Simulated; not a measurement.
# Simulated STM of Au(310), part 4 of 4

Aim: Tersoff-Hamann images and vacuum spectra of Au(310).

Plane-wave DFT, PBE-D3(BJ), built-in PAW (the session's first sound run).

So far, work function, upper face (eV): step 2 (relaxation, PBE D3(BJ)) 5.04; step 3 (images and spectra, PBE D3(BJ)) 5.05; step 4 (another functional: hamiltonian.xc = "r2scan") 5.06; step 5 (another functional: hamiltonian.xc = "rpbe") 4.87.

## Step 7: Varying the input: scf.mixing.preconditioner = "kerker_dos"

Level of this step: plane-wave DFT, PBE-D3(BJ), built-in PAW; Tersoff-Hamann images.

Another changed input: it repeats the earlier run that gave the images with scf.mixing.preconditioner to kerker_dos; its output block differs too.

File input.yaml:

```yaml
crystal:
  lattice:
    - [4.08, 0.0, 0.0]
    - [0.0, 6.45104643, 0.0]
    - [0.0, 0.0, 25.3863603548]
  atoms:
    - { symbol: Au, position: [0.5, 0.9, 0.3348254685] }
    - { symbol: Au, position: [0.0, 0.2, 0.3602369349] }
    - { symbol: Au, position: [0.5, 0.5, 0.3856484013] }
    - { symbol: Au, position: [0.0, 0.8, 0.4110598677] }
    - { symbol: Au, position: [0.5, 0.1045933135, 0.4380103046] }
    - { symbol: Au, position: [0.0, 0.4061151731, 0.4634627082] }
    - { symbol: Au, position: [0.5, 0.7100868643, 0.4904464991] }
    - { symbol: Au, position: [0.0, 0.0050517856, 0.516560686] }
    - { symbol: Au, position: [0.5, 0.3034604754, 0.5410955207] }
    - { symbol: Au, position: [0.0, 0.6009120155, 0.5653325459] }
    - { symbol: Au, position: [0.5, 0.9247622694, 0.5965085554] }
    - { symbol: Au, position: [0.0, 0.2134140497, 0.6253106839] }
    - { symbol: Au, position: [0.5, 0.5039395766, 0.6440772731] }
    - { symbol: Au, position: [0.0, 0.7960006317, 0.6640084995] }
kpoints:
  mp_grid: { grid: [14, 10, 1] }
hamiltonian:
  xc: pbe
  dispersion: d3bj
scf:
  occupations: { method: fermi_dirac, width: 0.05 }
  convergence: { dr2_threshold: 1.0e-09 }
  n_extra_bands: 28
  mixing: { preconditioner: kerker_dos }
efield:
  axis: 3
  dipole_correction: true
  ramp_position: 0.97
  ramp_width: 0.06
output:
  band_densities: [{ e_range: [-0.5, 0] }, { e_range: [0, 0.5] }]
  write_potential: true
  write_density: true
  volumetric_format: npy
```

Launch:

```sh
$ dft run input.yaml --threads 4 --pin off --max-ram 12288MiB --backend cpu --events-out ev --progress --plain --runs-dir out
```

Numbers of over 12 decimals in the logs are rounded to 6 here.

The log of the run:

```text
[...]
Crystal: 14 atoms, lattice volume = 668.176 Å³
Basis set: ecut = 420 eV, 13061 PW (Γ)
Bands: 161, of which v1, the nominal top of the filled ones, is band 133 counted from 1 (132 counted from 0)
Symmetry: 2 space group operations
[...]
k-points: 48 of 140 (time reversal used)
[...]
SCF iter   1: F=—  HF=-184094.259004 eV  |F-HF|=—  |Δ(HF+E_count)|=         —  Δρ=2.51e-3  dr2=6.05e-1  ethr=1.77e-3  p=-0.004 e·Å  D=-9.63e-4 V/Å  ΔV_dip=0.02 eV  dr2_dipole=3.10e-3  V_vac-E_F(+/−)=4.64/4.62 eV  ⟨swp⟩=6.8  Hψ=31120  notcnv=0  defer=471
[...]
SCF iter  32: F=-184094.247180 eV  HF=-184094.247180 eV  |F-HF|=4.95e-10  |Δ(HF+E_count)|=  1.46e-10  Δρ=9.67e-8  dr2=2.24e-10  ethr=1.00e-12  p=-0.007 e·Å  D=-2.01e-3 V/Å  ΔV_dip=0.05 eV  dr2_dipole=1.54e-12  V_vac-E_F(+/−)=5.05/5.00 eV  ⟨swp⟩=1.0  Hψ=15138  notcnv=0
SCF 1 converged in 32 iterations: F = -184094.247180 eV  dr2 = 2.24e-10
[...]
SCF converged after 32 iterations
Stability not checked: this state was not tested for a lower state beside it, because the mixer in use, unlike msr1, does not test its closes by its own steps (another_mixer; see scf.mixing.algorithm and scf.lower_state_search)
[...]
Free energy (F): -184094.247180 eV
[...]
Internal energy: -184094.207189 eV  (E = F + TS)
E sigma→0 (E₀):  -184094.227184 eV
Entropy (-TS):   -0.039991 eV (-2.857 meV/atom)
Fermi energy:    4.054468 eV
Dipole field:    D = -0.002008 V/Å  (p = -0.007415 e·Å, saw-weighted, corrected)
Work function:   Φ+ = 5.0512 eV   Φ− = 5.0002 eV
[...]
--- Band table (eV; the first three rows and the last of 48) ---
  k-point 0: bands = [... 129 lower, 2.6945, 2.8663, 3.0284, 3.6042, 3.7159, 4.7421, 5.1439, 5.4772, ... 24 higher]
  k-point 1: bands = [... 129 lower, 2.8381, 2.9266, 3.0096, 3.2440, 4.2815, 4.3927, 5.1357, 5.9050, ... 24 higher]
  k-point 2: bands = [... 129 lower, 2.6536, 2.7919, 3.1859, 3.7469, 3.8865, 4.9411, 5.2986, 5.7813, ... 24 higher]
  k-point 47: bands = [... 129 lower, 2.8028, 3.1149, 3.1346, 3.2638, 3.3484, 4.0520, 4.0720, 4.7906, ... 24 higher]
--- Band densities, each state counted as filled ---
  window                                       electrons  max residual (eV)  cut levels
  e_range: [-0.5, 0]                            2.514286             9.0e-7           0
  e_range: [0, 0.5]                             2.000000             2.2e-6           0
```

Wall time 9.4 min (4 threads of Arm Neoverse V1, shared host); peak memory 5.8 GiB; 37 min of CPU time.

Numbers from this step:

```
energy at zero smearing        : -184094.2272 eV
work function, upper face      : 5.051 eV
work function, lower face      : 5.000 eV
dipole along the normal        : -0.007415 e·Å
decay constant at -0.5 V       : 1.232 Å⁻¹
decay constant at +0.5 V       : 1.218 Å⁻¹
step between the vacuum levels : 0.05097 eV
```

Tip height over the top atom over a1 and a2. Constant current at the density 1.918e-04 e/Å^3, sample bias -0.5 V.

Ten even steps from '_' (2.02 Å) to '@' (2.88 Å):
```
%%%%##########****++++========--========++++****##########%%
%%%%%%%%%%%%######****++++++======++++++****######%%%%%%%%%%
@@@@@@@@@@%%%%%%####******++++++++++******####%%%%%%@@@@@@@@
@@@@@@@@@@@@%%%%%%####********++********####%%%%%%@@@@@@@@@@
@@@@@@@@@@@@@@%%%%######**************######%%%%@@@@@@@@@@@@
@@@@@@@@@@@@%%%%%%####******************####%%%%%%@@@@@@@@@@
@@@@@@%%%%%%%%######********++++++********######%%%%%%%%@@@@
%%%%%%%%########********++++++++++++++********########%%%%%%
########**********++++++++++++++++++++++++++**********######
++++++++++++++++++++++++++++======++++++++++++++++++++++++++
============================================================
::::::::--------------==================--------------::::::
..........::::::::--------------------------::::::::........
______..........::::::::::----------::::::::::..........____
__________..........::::::::::::::::::::::..........________
______________..................................____________
....______________________________________________________..
..............__________________________________............
::::::::::........__________________________........::::::::
----------::::::......__________________......::::::--------
============------::::..................::::------==========
******++++++++======----::::::::::::::----======++++++++****
##########******++++====--------------====++++******########
```
Columns: a1 from 0 to 0.967; rows upwards: a2 from 0 to 0.978.

Tip height over the top atom over a1 and a2. Constant current at the density 1.600e-04 e/Å^3, sample bias +0.5 V.

Ten even steps from '0' (1.76 Å) to '9' (2.93 Å):
```
888777766655444444455666777788
988888877766555555566777888888
999998888776665556667788889999
999999988877666666677888999999
999999988877766666777888999999
999999988877766666777888999999
999999888777666666677788899999
998888887776666666667778888889
888877777666666666666677777888
777776666666555555566666667777
666665555555555555555555556666
555554444444555555544444445555
333344444444444444444444444333
333333333333333333333333333333
222222222223333333332222222222
222222222222222222222222222222
222222111111111111111111122222
222222111110000000001111122222
333322221110000000001112222333
444433322211000000011222333444
555554443322111111122334445555
666665554443322222334445556666
777777666554433333445566677777
```
Columns: a1 from 0 to 0.967; rows upwards: a2 from 0 to 0.978.

| quantity | this run | earlier run | difference |
| --- | --- | --- | --- |
| work function, upper face (eV) | 5.051 | 5.051 | 2.6e-5 |
| work function, lower face (eV) | 5.000 | 5.000 | -2.8e-5 |
| dipole along the normal (e·Å) | -0.007415 | -0.007407 | -7.8e-6 |
| decay constant at -0.5 V (Å⁻¹) | 1.232 | 1.232 | -4.3e-6 |
| corrugation at -0.5 V, setpoint from 2.5 Å (Å) | 0.8668 | 0.8668 | -1.4e-6 |
| decay constant at +0.5 V (Å⁻¹) | 1.218 | 1.218 | -6.9e-6 |
| corrugation at +0.5 V, setpoint from 2.5 Å (Å) | 1.166 | 1.166 | -4.5e-6 |

Nothing in the table moves by 0.01 in its unit (for the dipole 0.5 % and 5e-5 e·Å). The run took 32 SCF cycles against 10.

## Step 8: Outcome

```yaml
work_function: 5.05 eV
filled_states_sample_bias_minus_0p1_v_setpoint_the_mean_density_at_2p5_a: corrugation 0.97 Å, highest over Au
filled_states_sample_bias_minus_0p1_v_setpoint_the_mean_density_at_4_a: corrugation 0.60 Å, highest over Au
filled_states_sample_bias_minus_0p5_v_setpoint_the_mean_density_at_2p5_a: corrugation 0.87 Å, highest over Au
filled_states_sample_bias_minus_0p5_v_setpoint_the_mean_density_at_4_a: corrugation 0.54 Å, highest over Au
filled_states_sample_bias_minus_1_v_setpoint_the_mean_density_at_2p5_a: corrugation 0.93 Å, highest over Au
filled_states_sample_bias_minus_1_v_setpoint_the_mean_density_at_4_a: corrugation 0.53 Å, highest over Au
empty_states_sample_bias_plus_0p1_v_setpoint_the_mean_density_at_2p5_a: corrugation 1.1 Å, highest over Au
empty_states_sample_bias_plus_0p1_v_setpoint_the_mean_density_at_4_a: corrugation 0.78 Å, highest over Au
empty_states_sample_bias_plus_0p5_v_setpoint_the_mean_density_at_2p5_a: corrugation 1.2 Å, highest over Au
empty_states_sample_bias_plus_0p5_v_setpoint_the_mean_density_at_4_a: corrugation 0.75 Å, highest over Au
empty_states_sample_bias_plus_1_v_setpoint_the_mean_density_at_2p5_a: corrugation 1.2 Å, highest over Au
empty_states_sample_bias_plus_1_v_setpoint_the_mean_density_at_4_a: corrugation 0.69 Å, highest over Au
```

**Reading.** The bright spots lie over Au in the filled states and over Au in the empty states, with corrugations from 0.53 to 1.2 Å. Between 3 and 5 Å the density falls as exp(−2κz) with κ from 1.16 to 1.25 Å⁻¹, so the current drops by a factor of 10 to 12 per ångström. On this stepped face the corrugation is mostly the profile of the step. Windows of 0.1 eV or less hold few states of the mesh, so their images are sensitive to sampling. The Tersoff-Hamann model takes an s-wave tip and leaves out forces between tip and sample. Images nearer than 3 Å are at the edge of what it can describe. The in-plane cell was held at the value typed in, not relaxed. Spin-orbit coupling is left out, which matters for the bands of elements this heavy.

[Logs are printed without paths, hosts, clocks, repeated set-up lines and the standing remarks that a program may print on its own settings, such as how far it seeks lower states.]

[Hosts, paths, dates, database ids (printed as entryN), source tags and the programs' standing remarks are cut or masked in the printed files.]
